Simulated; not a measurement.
# What Te2As (built on the sites of a database entry of BiO2) distorts into, part 2 of 3

Aim: this structure of Te2As (built on the sites of a database entry of BiO2) is to be tested for unstable modes, and one is followed downhill.

DFT LDA, scalar-relativistic, plane waves, PAW.

So far, highest frequency on the path or at a solved wavevector (cm⁻¹): step 2 (response at finite wavevector) 108. Also lowest frequency on the path (cm⁻¹): step 2 -72.5.

The structure was built from a prototype and need not be the compound's stable phase.

**6. Relaxation from the frozen mode**

Starting from the lowest point found, all atoms and the cell are let go, so that strain and other modes of the same symmetry can join in.

input.yaml reads:

```yaml
crystal:
  lattice:
    - [0.0, -3.4682328996, -3.4682328996]
    - [0.0, 3.4682328996, -3.4682328996]
    - [6.9364657992, 0.0, 0.0]
  atoms:
    - { symbol: As, position: [0.5, 0.5, 0.5] }
    - { symbol: As, position: [0.0, 0.0, 0.0] }
    - { symbol: Te, position: [0.0, 0.5, 0.185125464] }
    - { symbol: Te, position: [0.5, 0.0, 0.814874536] }
    - { symbol: Te, position: [0.0, 0.5, 0.685125464] }
    - { symbol: Te, position: [0.5, 0.0, 0.314874536] }
kpoints:
  mp_grid: { grid: [6, 6, 4] }
hamiltonian:
  xc: lda
scf:
  occupations: { method: methfessel_paxton, width: 0.15 }
output:
  forces: true
  stress: true
  eigenvalues: true
relax:
  adjacent_minimum: "off"
  f_tol: 0.002
  max_steps: 120
  cell: { stress_tol: 0.03 }
```

Command:

```
$ dft run input.yaml --threads 8 --pin off --max-ram 14336MiB --backend cpu --events-out ev --progress --plain --runs-dir out
```

Numbers of over 12 decimals in the logs are rounded to 6 here.

Log:

```text
[...]
Crystal: 6 atoms, lattice volume = 166.872 Å³
Basis set: ecut = 420 eV, 3299 PW (Γ)
Bands: 57, of which v1, the nominal top of the filled ones, is band 47 counted from 1 (46 counted from 0)
Symmetry: 16 space group operations
[...]
k-points: 30 of 144
[...]
SCF iter   1: F=—  HF=-36854.406926 eV  |F-HF|=—  |Δ(HF+E_count)|=         —  Δρ=4.75e-3  dr2=2.12e-2  ethr=1.77e-3  ⟨swp⟩=8.2  Hψ=6915  notcnv=0
[...]
SCF iter   6: F=-36854.393984 eV  HF=-36854.393984 eV  |F-HF|=1.96e-8  |Δ(HF+E_count)|=   5.59e-7  S|Δr|=    0.00e0  Δρ=3.03e-6  dr2=1.75e-8  ethr=1.06e-10  ⟨swp⟩=8.5  Hψ=8650  notcnv=0
SCF 1 converged in 6 iterations: F = -36854.393984 eV  dr2 = 1.75e-8
[...]
relax step   1: F+E_penalty+E_count = -36854.39398408 eV  Δ(F+E_penalty+E_count) = +0.000e0 eV  max|allowed force component| = 4.806e-2 eV/Å  Δτ_max = 0.0000 Å  P = +0.564 GPa  Ω = 166.872 Å³  (6 SCF iters, dr2 threshold 1.00e-7 eV, accepted)
Crystal: 6 atoms, lattice volume = 169.369 Å³
Basis set: ecut = 420 eV, 3323 PW (Γ)
[...]
iter 1 solved again at ethr=1.59e-6 eV; its pass at ethr=3.10e-3 eV (dr2=1.49e-3 eV) is discarded
[...]
SCF iter   4: F=-36854.409526 eV  HF=-36854.409527 eV  |F-HF|=2.14e-7  |Δ(HF+E_count)|=   4.73e-6  S|Δr|=    0.00e0  Δρ=1.39e-5  dr2=2.75e-7  ethr=6.38e-10  ⟨swp⟩=8.3  Hψ=7778  notcnv=0
SCF 2 converged in 4 iterations: F = -36854.409526 eV  dr2 = 2.75e-7
relax step   2: F+E_penalty+E_count = -36854.40952636 eV  Δ(F+E_penalty+E_count) = -1.554e-2 eV  max|allowed force component| = 2.472e-3 eV/Å  Δτ_max = 0.0156 Å  P = -0.333 GPa  Ω = 169.369 Å³  energy of the carried Pulay correction = -6.194e-4 eV  (4 SCF iters, dr2 threshold 6.00e-7 eV, accepted)
Crystal: 6 atoms, lattice volume = 173.935 Å³
Basis set: ecut = 420 eV, 3413 PW (Γ)
[...]
SCF iter   5: F=-36854.422836 eV  HF=-36854.422836 eV  |F-HF|=1.41e-7  |Δ(HF+E_count)|=   7.16e-7  S|Δr|=    0.00e0  Δρ=9.50e-6  dr2=1.65e-7  ethr=6.38e-10  ⟨swp⟩=8.1  Hψ=8025  notcnv=0
SCF 3 converged in 5 iterations: F = -36854.422836 eV  dr2 = 1.65e-7
relax step   3: F+E_penalty+E_count = -36854.42283571 eV  Δ(F+E_penalty+E_count) = -1.331e-2 eV  max|allowed force component| = 1.722e-1 eV/Å  Δτ_max = 0.0489 Å  P = -1.670 GPa  Ω = 173.935 Å³  energy of the carried Pulay correction = -1.729e-3 eV  (5 SCF iters, dr2 threshold 6.00e-7 eV, accepted)
[... from here on, the SCF cycles and remarks between the steps are left out ...]
relax step   4: F+E_penalty+E_count = -36854.44154424 eV  Δ(F+E_penalty+E_count) = -1.871e-2 eV  max|allowed force component| = 1.056e-1 eV/Å  Δτ_max = 0.0177 Å  P = -0.984 GPa  Ω = 171.620 Å³  energy of the carried Pulay correction = -1.170e-3 eV  (4 SCF iters, dr2 threshold 6.00e-7 eV, accepted)
relax step   5: F+E_penalty+E_count = -36854.49411536 eV  Δ(F+E_penalty+E_count) = -5.257e-2 eV  max|allowed force component| = 1.043e-1 eV/Å  Δτ_max = 0.0182 Å  P = -0.081 GPa  Ω = 170.123 Å³  energy of the carried Pulay correction = -8.046e-4 eV  (5 SCF iters, dr2 threshold 6.00e-7 eV, accepted)
relax step   6: F+E_penalty+E_count = -36854.55596884 eV  Δ(F+E_penalty+E_count) = -6.185e-2 eV  max|allowed force component| = 2.211e-2 eV/Å  Δτ_max = 0.0496 Å  P = +0.771 GPa  Ω = 170.207 Å³  energy of the carried Pulay correction = -8.253e-4 eV  (5 SCF iters, dr2 threshold 6.00e-7 eV, accepted)
relax step   7: F+E_penalty+E_count = -36854.59328239 eV  Δ(F+E_penalty+E_count) = -3.731e-2 eV  max|allowed force component| = 1.977e-3 eV/Å  Δτ_max = 0.0283 Å  P = +0.378 GPa  Ω = 172.964 Å³  energy of the carried Pulay correction = -1.495e-3 eV  (5 SCF iters, dr2 threshold 6.00e-7 eV, accepted)
relax step   8: F+E_penalty+E_count = -36854.59601601 eV  Δ(F+E_penalty+E_count) = -2.734e-3 eV  max|allowed force component| = 9.936e-3 eV/Å  Δτ_max = 0.0110 Å  P = -0.167 GPa  Ω = 174.998 Å³  energy of the carried Pulay correction = -1.983e-3 eV  (4 SCF iters, dr2 threshold 6.00e-7 eV, accepted)
relax step   9: F+E_penalty+E_count = -36854.59676738 eV  Δ(F+E_penalty+E_count) = -7.514e-4 eV  max|allowed force component| = 1.737e-3 eV/Å  Δτ_max = 0.0022 Å  P = -0.021 GPa  Ω = 174.526 Å³  energy of the carried Pulay correction = -1.870e-3 eV  (4 SCF iters, dr2 threshold 1.22e-7 eV, accepted)
relax step  10: F+E_penalty+E_count = -36854.59681727 eV  Δ(F+E_penalty+E_count) = -4.989e-5 eV  max|allowed force component| = 7.834e-4 eV/Å  Δτ_max = 0.0004 Å  P = +0.004 GPa  Ω = 174.451 Å³  energy of the carried Pulay correction = -1.852e-3 eV  (5 SCF iters, dr2 threshold 3.17e-9 eV, accepted)
relax step  11: F+E_penalty+E_count = -36854.62827039 eV  Δ(F+E_penalty+E_count) = -3.145e-2 eV  max|allowed force component| = 1.280e-3 eV/Å  Δτ_max = 0.0000 Å  P = +0.328 GPa  Ω = 174.451 Å³  stress off target by 9.20e-1 GPa  SCF on the basis re-selected at this cell (its energy is not comparable with the rows above)  (7 SCF iters)
relax step  12: F+E_penalty+E_count = -36854.66075167 eV  Δ(F+E_penalty+E_count) = -3.248e-2 eV  max|allowed force component| = 3.273e-2 eV/Å  Δτ_max = 0.0261 Å  P = +0.401 GPa  Ω = 176.177 Å³  energy of the carried Pulay correction = -3.766e-4 eV  (5 SCF iters, dr2 threshold 6.00e-7 eV, accepted)
relax step  13: F+E_penalty+E_count = -36854.68845328 eV  Δ(F+E_penalty+E_count) = -2.770e-2 eV  max|allowed force component| = 4.175e-2 eV/Å  Δτ_max = 0.0149 Å  P = +0.246 GPa  Ω = 178.274 Å³  energy of the carried Pulay correction = -8.355e-4 eV  (5 SCF iters, dr2 threshold 6.00e-7 eV, accepted)
relax step  14: F+E_penalty+E_count = -36854.70449550 eV  Δ(F+E_penalty+E_count) = -1.604e-2 eV  max|allowed force component| = 3.476e-2 eV/Å  Δτ_max = 0.0015 Å  P = -0.022 GPa  Ω = 180.063 Å³  energy of the carried Pulay correction = -1.221e-3 eV  (5 SCF iters, dr2 threshold 6.00e-7 eV, accepted)
relax step  15: F+E_penalty+E_count = -36854.70707063 eV  Δ(F+E_penalty+E_count) = -2.575e-3 eV  max|allowed force component| = 2.030e-2 eV/Å  Δτ_max = 0.0075 Å  P = -0.122 GPa  Ω = 180.507 Å³  energy of the carried Pulay correction = -1.287e-3 eV  (6 SCF iters, dr2 threshold 8.77e-8 eV, accepted)
relax step  16: F+E_penalty+E_count = -36854.70915421 eV  Δ(F+E_penalty+E_count) = -2.084e-3 eV  max|allowed force component| = 7.010e-3 eV/Å  Δτ_max = 0.0025 Å  P = +0.018 GPa  Ω = 180.022 Å³  energy of the carried Pulay correction = -1.189e-3 eV  (5 SCF iters, dr2 threshold 1.70e-7 eV, accepted)
[...]
relax step  22: F+E_penalty+E_count = -36854.72004462 eV  Δ(F+E_penalty+E_count) = -2.373e-3 eV  max|allowed force component| = 3.946e-3 eV/Å  Δτ_max = 0.0006 Å  P = +0.003 GPa  Ω = 180.968 Å³  energy of the carried Pulay correction = -2.094e-4 eV  (5 SCF iters, dr2 threshold 1.57e-8 eV, accepted)
relax step  23: F+E_penalty+E_count = -36854.73237476 eV  Δ(F+E_penalty+E_count) = -1.233e-2 eV  max|allowed force component| = 6.514e-3 eV/Å  Δτ_max = 0.0009 Å  P = -0.134 GPa  Ω = 181.056 Å³  energy of the carried Pulay correction = -2.244e-4 eV  (5 SCF iters, dr2 threshold 5.48e-8 eV, accepted)
relax step  24: F+E_penalty+E_count = -36854.77005184 eV  Δ(F+E_penalty+E_count) = -3.768e-2 eV  max|allowed force component| = 6.511e-2 eV/Å  Δτ_max = 0.0001 Å  P = -0.218 GPa  Ω = 179.719 Å³  energy of the carried Pulay correction = +8.952e-5 eV  (5 SCF iters, dr2 threshold 2.62e-7 eV, accepted)
relax step  25: F+E_penalty+E_count = -36854.81922265 eV  Δ(F+E_penalty+E_count) = -4.917e-2 eV  max|allowed force component| = 7.305e-2 eV/Å  Δτ_max = 0.0083 Å  P = -0.044 GPa  Ω = 177.762 Å³  energy of the carried Pulay correction = +5.482e-4 eV  (5 SCF iters, dr2 threshold 6.00e-7 eV, accepted)
relax step  26: F+E_penalty+E_count = -36854.86216296 eV  Δ(F+E_penalty+E_count) = -4.294e-2 eV  max|allowed force component| = 5.129e-2 eV/Å  Δτ_max = 0.0124 Å  P = -0.152 GPa  Ω = 176.567 Å³  energy of the carried Pulay correction = +8.323e-4 eV  (5 SCF iters, dr2 threshold 6.00e-7 eV, accepted)
relax step  27: F+E_penalty+E_count = -36854.87450651 eV  Δ(F+E_penalty+E_count) = -1.234e-2 eV  max|allowed force component| = 4.821e-2 eV/Å  Δτ_max = 0.0127 Å  P = +0.344 GPa  Ω = 172.328 Å³  energy of the carried Pulay correction = +1.833e-3 eV  (5 SCF iters, dr2 threshold 4.45e-7 eV, accepted)
relax step  28: F+E_penalty+E_count = -36854.87875408 eV  Δ(F+E_penalty+E_count) = -4.248e-3 eV  max|allowed force component| = 2.962e-2 eV/Å  Δτ_max = 0.0015 Å  P = -0.019 GPa  Ω = 174.260 Å³  energy of the carried Pulay correction = +1.377e-3 eV  (4 SCF iters, dr2 threshold 5.85e-7 eV, accepted)
relax step  29: F+E_penalty+E_count = -36854.87818503 eV  Δ(F+E_penalty+E_count) = +5.691e-4 eV  max|allowed force component| = 4.192e-2 eV/Å  Δτ_max = 0.0049 Å  P = +0.286 GPa  Ω = 174.042 Å³  energy of the carried Pulay correction = +1.427e-3 eV  (5 SCF iters, dr2 threshold 5.48e-8 eV, rejected (line search))
relax step  30: F+E_penalty+E_count = -36854.87906444 eV  Δ(F+E_penalty+E_count) = -3.104e-4 eV  max|allowed force component| = 7.313e-4 eV/Å  Δτ_max = 0.0031 Å  P = -0.008 GPa  Ω = 174.587 Å³  energy of the carried Pulay correction = +1.300e-3 eV  (7 SCF iters, accepted)
relax step  31: F+E_penalty+E_count = -36854.91514992 eV  Δ(F+E_penalty+E_count) = -3.609e-2 eV  max|allowed force component| = 5.733e-4 eV/Å  Δτ_max = 0.0000 Å  P = +0.361 GPa  Ω = 174.587 Å³  stress off target by 1.06e0 GPa  SCF on the basis re-selected at this cell (its energy is not comparable with the rows above)  (7 SCF iters)
relax step  32: F+E_penalty+E_count = -36854.92697056 eV  Δ(F+E_penalty+E_count) = -1.182e-2 eV  max|allowed force component| = 3.970e-2 eV/Å  Δτ_max = 0.0056 Å  P = -0.134 GPa  Ω = 175.523 Å³  energy of the carried Pulay correction = -2.421e-4 eV  (4 SCF iters, dr2 threshold 6.00e-7 eV, accepted)
relax step  33: F+E_penalty+E_count = -36854.93514720 eV  Δ(F+E_penalty+E_count) = -8.177e-3 eV  max|allowed force component| = 3.141e-4 eV/Å  Δτ_max = 0.0105 Å  P = +0.085 GPa  Ω = 174.627 Å³  energy of the carried Pulay correction = -5.403e-5 eV  (5 SCF iters, dr2 threshold 1.83e-7 eV, accepted)
relax step  34: F+E_penalty+E_count = -36854.96194167 eV  Δ(F+E_penalty+E_count) = -2.679e-2 eV  max|allowed force component| = 2.746e-2 eV/Å  Δτ_max = 0.0177 Å  P = +0.237 GPa  Ω = 173.080 Å³  energy of the carried Pulay correction = +2.598e-4 eV  (5 SCF iters, dr2 threshold 5.98e-7 eV, accepted)
relax step  35: F+E_penalty+E_count = -36854.94954245 eV  Δ(F+E_penalty+E_count) = +1.240e-2 eV  max|allowed force component| = 2.483e-2 eV/Å  Δτ_max = 0.0135 Å  P = +0.189 GPa  Ω = 171.850 Å³  energy of the carried Pulay correction = +5.026e-4 eV  (5 SCF iters, dr2 threshold 6.00e-7 eV, rejected (line search))
relax step  36: F+E_penalty+E_count = -36854.96451106 eV  Δ(F+E_penalty+E_count) = -2.569e-3 eV  max|allowed force component| = 3.419e-3 eV/Å  Δτ_max = 0.0023 Å  P = +0.005 GPa  Ω = 173.284 Å³  energy of the carried Pulay correction = +1.978e-4 eV  (8 SCF iters, accepted)
relax step  37: F+E_penalty+E_count = -36854.96440358 eV  Δ(F+E_penalty+E_count) = +1.075e-4 eV  max|allowed force component| = 1.087e-2 eV/Å  Δτ_max = 0.0019 Å  P = -0.029 GPa  Ω = 173.523 Å³  energy of the carried Pulay correction = +1.399e-4 eV  (5 SCF iters, dr2 threshold 7.31e-10 eV, rejected (line search))
relax step  38: F+E_penalty+E_count = -36854.96452667 eV  Δ(F+E_penalty+E_count) = -1.561e-5 eV  max|allowed force component| = 2.727e-4 eV/Å  Δτ_max = 0.0005 Å  P = +0.003 GPa  Ω = 173.293 Å³  energy of the carried Pulay correction = +1.948e-4 eV  (6 SCF iters, accepted)
[...]
SCF iter   6: F=-36854.964569 eV  HF=-36854.964569 eV  |F-HF|=7.28e-12  |Δ(HF+E_count)|=  5.09e-11  S|Δr|=    0.00e0  Δρ=4.53e-8  dr2=1.06e-12  ethr=1.00e-12  ⟨swp⟩=8.1  Hψ=8076  notcnv=0
SCF 39 converged in 6 iterations: F = -36854.964569 eV  dr2 = 1.06e-12
relax step  39: F+E_penalty+E_count = -36854.96456882 eV  Δ(F+E_penalty+E_count) = -4.215e-5 eV  max|allowed force component| = 2.670e-4 eV/Å  Δτ_max = 0.0000 Å  P = -0.001 GPa  Ω = 173.293 Å³  stress off target by 1.21e-2 GPa  SCF on the basis re-selected at this cell (its energy is not comparable with the rows above)  (6 SCF iters)
[...]
SCF converged after 6 iterations
[...]
Free energy (F): -36854.964569 eV
[...]
Internal energy: -36854.971234 eV  (E = F + TS)
E sigma→0 (E₀):  -36854.966235 eV
Entropy (-TS):   0.006665 eV (1.111 meV/atom)
Fermi energy:    9.405827 eV
[...]
--- Forces (eV/Å), atoms counted from 1 ---
  atom   1  As    -0.00000000    -0.00000000     0.00000000
  atom   2  As    -0.00000000     0.00000000     0.00000000
  atom   3  Te    -0.00026704     0.00000000     0.00000000
  atom   4  Te     0.00026704     0.00000000     0.00000000
  atom   5  Te    -0.00026704     0.00000000     0.00000000
  atom   6  Te     0.00026704     0.00000000     0.00000000
  max |Σ_I F_I| component: 1.73e-18 eV/Å
--- Stress (GPa, compression-positive) ---
        0.012067       0.000000       0.000000
        0.000000      -0.006882       0.000000
        0.000000      -0.000000      -0.006882
  P = ⅓ Tr σ = -0.0006 GPa (-0.006 kbar)
--- Band table (eV; the first three rows and the last of 30) ---
  k-point 0: bands = [... 43 lower, 7.9992, 8.1127, 9.9719, 9.9719, 9.9955, 10.4329, 10.7926, 10.7926, ... 6 higher]
  k-point 1: bands = [... 43 lower, 8.2097, 8.5477, 9.5802, 9.5802, 9.6690, 10.6923, 11.2350, 11.2350, ... 6 higher]
  k-point 2: bands = [... 43 lower, 8.4693, 9.1418, 9.1418, 9.2251, 9.2251, 11.0151, 11.0151, 11.7277, ... 6 higher]
  k-point 29: bands = [... 43 lower, 5.5748, 6.2122, 6.2122, 8.6905, 8.6905, 10.1047, 10.1047, 10.1047, ... 6 higher]
--- Relaxed structure (35 steps of the walk, 31 accepted, 4 SCFs on fresh bases) ---
  F+E_penalty+E_count = -36854.96456882 eV   max|allowed force component| = 2.670e-4 eV/Å   (the final SCF, on the basis selected at the relaxed cell)
  cell:  # Å, volume = 173.2928 Å³
    - [0, -2.662785, -2.662785]
    - [0, 2.662785, -2.662785]
    - [12.220202, 0, 0.0]
  atoms:
    - { symbol: As, position: [0.5, 0.5, 0.5] }
    - { symbol: As, position: [0, 0, 0] }
    - { symbol: Te, position: [0.0, 0.5, 0.160211] }
    - { symbol: Te, position: [0.5, 0.0, 0.839789] }
    - { symbol: Te, position: [0.0, 0.5, 0.660211] }
    - { symbol: Te, position: [0.5, 0.0, 0.339789] }
```

Elapsed: 99 s, on 8 threads of Arm Neoverse V1, shared host; peak memory 0.81 GiB.

Step by step (22 of 39):

```tsv
step	energy less that of the first step (eV)	largest force component (eV/Å)	pressure (GPa)	volume (Å³)
1	0.0000	0.0481	0.56	166.87
3	-0.0289	0.1722	-1.67	173.94
5	-0.1001	0.1043	-0.08	170.12
6	-0.1620	0.0221	0.77	170.21
8	-0.2020	0.0099	-0.17	175.00
10	-0.2028	0.0008	0.00	174.45
12	-0.2668	0.0327	0.40	176.18
14	-0.3105	0.0348	-0.02	180.06
15	-0.3131	0.0203	-0.12	180.51
17	-0.3152	0.0080	-0.02	180.05
19*	-0.3208	0.0003	0.06	180.03
21	-0.3237	0.0022	0.01	180.78
23	-0.3384	0.0065	-0.13	181.06
25	-0.4252	0.0731	-0.04	177.76
26	-0.4682	0.0513	-0.15	176.57
28	-0.4848	0.0296	-0.02	174.26
30	-0.4851	0.0007	-0.01	174.59
32	-0.5330	0.0397	-0.13	175.52
34	-0.5680	0.0275	0.24	173.08
35	-0.5556	0.0248	0.19	171.85
37	-0.5704	0.0109	-0.03	173.52
39*	-0.5706	0.0003	0.00	173.29
```

Relaxation steps marked * repeat the geometry before them on a plane-wave basis chosen anew for their cell, so energy and pressure can jump there. Other such steps can lie between the rows shown. Relaxation steps 17, 29, 35, 37 were tried and not accepted.

The run keeps the 16 symmetry operations that it works with, so distortions that break them were not tested.

```tsv
cell as run	before	after	change
a (Å)	4.905	3.766	-23.2 %
b (Å)	4.905	3.766	-23.2 %
c (Å)	6.936	12.220	+76.2 %
volume (Å³/atom)	27.81	28.88	+3.8 %
```

The atoms that moved most (Å, as changes of fractional coordinates times the final cell):

```tsv
atom	dx	dy	dz	length
Te6	0.304	0.000	0.000	0.304
Te4	0.304	0.000	0.000	0.304
Te3	-0.304	0.000	0.000	0.304
Te5	-0.304	0.000	0.000	0.304
```

Final coordinates:

```xyz
6
Lattice="0.0000 -2.6628 -2.6628 0.0000 2.6628 -2.6628 12.2202 0.0000 0.0000" Properties=species:S:1:pos:R:3 pbc="T T T"
As    6.1101    0.0000   -2.6628
As    0.0000    0.0000    0.0000
Te    1.9578    1.3314   -1.3314
Te   10.2624   -1.3314   -1.3314
Te    8.0679    1.3314   -1.3314
Te    4.1523   -1.3314   -1.3314
```

Numbers from this step:

| Property | Result |
| --- | --- |
| pressure | -5.66e-4 GPa |
| volume per atom | 28.88 Å³ |

The distorted start has space group P4_2/nmc; the relaxation ends in P4_2/nmc.

**7. The new phase in its own primitive cell**

The relaxed structure is symmetrised, reduced to its primitive cell and relaxed tightly, as its phonons need.

input.yaml reads:

```yaml
crystal:
  lattice:
    - [3.7657465406, 0.0, 0.0]
    - [0.0, 3.7657465406, 0.0]
    - [0.0, 0.0, 12.2202017916]
  atoms:
    - { symbol: As, position: [0.5, 0.5, 0.5] }
    - { symbol: As, position: [0.0, 0.0, 0.0] }
    - { symbol: Te, position: [0.0, 0.5, 0.1602110312] }
    - { symbol: Te, position: [0.5, 0.0, 0.8397889688] }
    - { symbol: Te, position: [0.0, 0.5, 0.6602110312] }
    - { symbol: Te, position: [0.5, 0.0, 0.3397889688] }
kpoints:
  mp_grid: { grid: [8, 8, 4] }
hamiltonian:
  xc: lda
scf:
  occupations: { method: methfessel_paxton, width: 0.15 }
output:
  forces: true
  stress: true
  eigenvalues: true
relax:
  adjacent_minimum: "off"
  f_tol: 0.001
  max_steps: 60
  cell: { stress_tol: 0.01 }
```

Log:

```text
[...]
Crystal: 6 atoms, lattice volume = 173.293 Å³
Basis set: ecut = 420 eV, 3369 PW (Γ)
Bands: 57, of which v1, the nominal top of the filled ones, is band 47 counted from 1 (46 counted from 0)
Symmetry: 16 space group operations
[...]
k-points: 45 of 256
[...]
cell:  # Å, volume = 172.8354 Å³
    - [3.759397, 0, 0.0]
    - [0, 3.759397, 0.0]
    - [0.0, 0.0, 12.229147]
  atoms:
    - { symbol: As, position: [0.500000, 0.500000, 0.5] }
    - { symbol: As, position: [0, 0, 0] }
    - { symbol: Te, position: [0, 0.500000, 0.160546] }
    - { symbol: Te, position: [0.500000, 0, 0.839454] }
    - { symbol: Te, position: [0, 0.500000, 0.660546] }
    - { symbol: Te, position: [0.500000, 0, 0.339454] }
[key lines of the parts left out:]
SCF converged after 8 iterations
Free energy (F): -36854.948047 eV
Fermi energy:    9.388965 eV
P = ⅓ Tr σ = 0.0001 GPa (0.001 kbar)
```

Wall time 24 s (8 threads); peak memory 0.85 GiB.

Relaxation path:

```tsv
step	energy less that of the first step (eV)	largest force component (eV/Å)	pressure (GPa)	volume (Å³)
1	0.0000	0.0270	-0.02	173.29
2	-0.0001	0.0269	0.11	172.15
3	-0.0005	0.0022	-0.02	172.89
4	-0.0005	0.0005	0.01	172.82
5*	-0.0004	0.0005	0.01	172.82
6	-0.0004	0.0000	0.00	172.84
7*	-0.0004	0.0000	0.00	172.84
```

Relaxation steps marked * repeat the geometry before them on a plane-wave basis chosen anew for their cell, so energy and pressure can jump there. Relaxation step 2 was tried and not accepted.

The run keeps the 16 symmetry operations that it works with, so distortions that break them were not tested.

```tsv
conventional cell, symmetrised	before	after	change
a (Å)	3.766	3.759	-0.2 %
b (Å)	3.766	3.759	-0.2 %
c (Å)	12.220	12.229	+0.1 %
volume (Å³/atom)	28.88	28.81	-0.3 %
```

Final coordinates:

```xyz
6
Lattice="3.7594 0.0000 0.0000 0.0000 3.7594 0.0000 0.0000 0.0000 12.2291" Properties=species:S:1:pos:R:3 pbc="T T T"
As    1.8797    1.8797    6.1146
As    0.0000    0.0000    0.0000
Te    0.0000    1.8797    1.9633
Te    1.8797    0.0000   10.2658
Te    0.0000    1.8797    8.0779
Te    1.8797    0.0000    4.1512
```

This step gave:

| Quantity | Value |
| --- | --- |
| pressure | 7.32e-5 GPa |
| volume per atom | 28.81 Å³ |

The largest force component left is 0.014 meV/Å and the pressure is 0.000 GPa, within the tolerances set. The cell now holds 28.81 Å³/atom.

[end of part 2 of 3]

[Logs are printed without paths, hosts, clocks, repeated set-up lines and the standing remarks that a program may print on its own settings, such as how far it seeks lower states.]

[Hosts, paths, dates, database ids (printed as entryN), source tags and the programs' standing remarks are cut or masked in the printed files.]
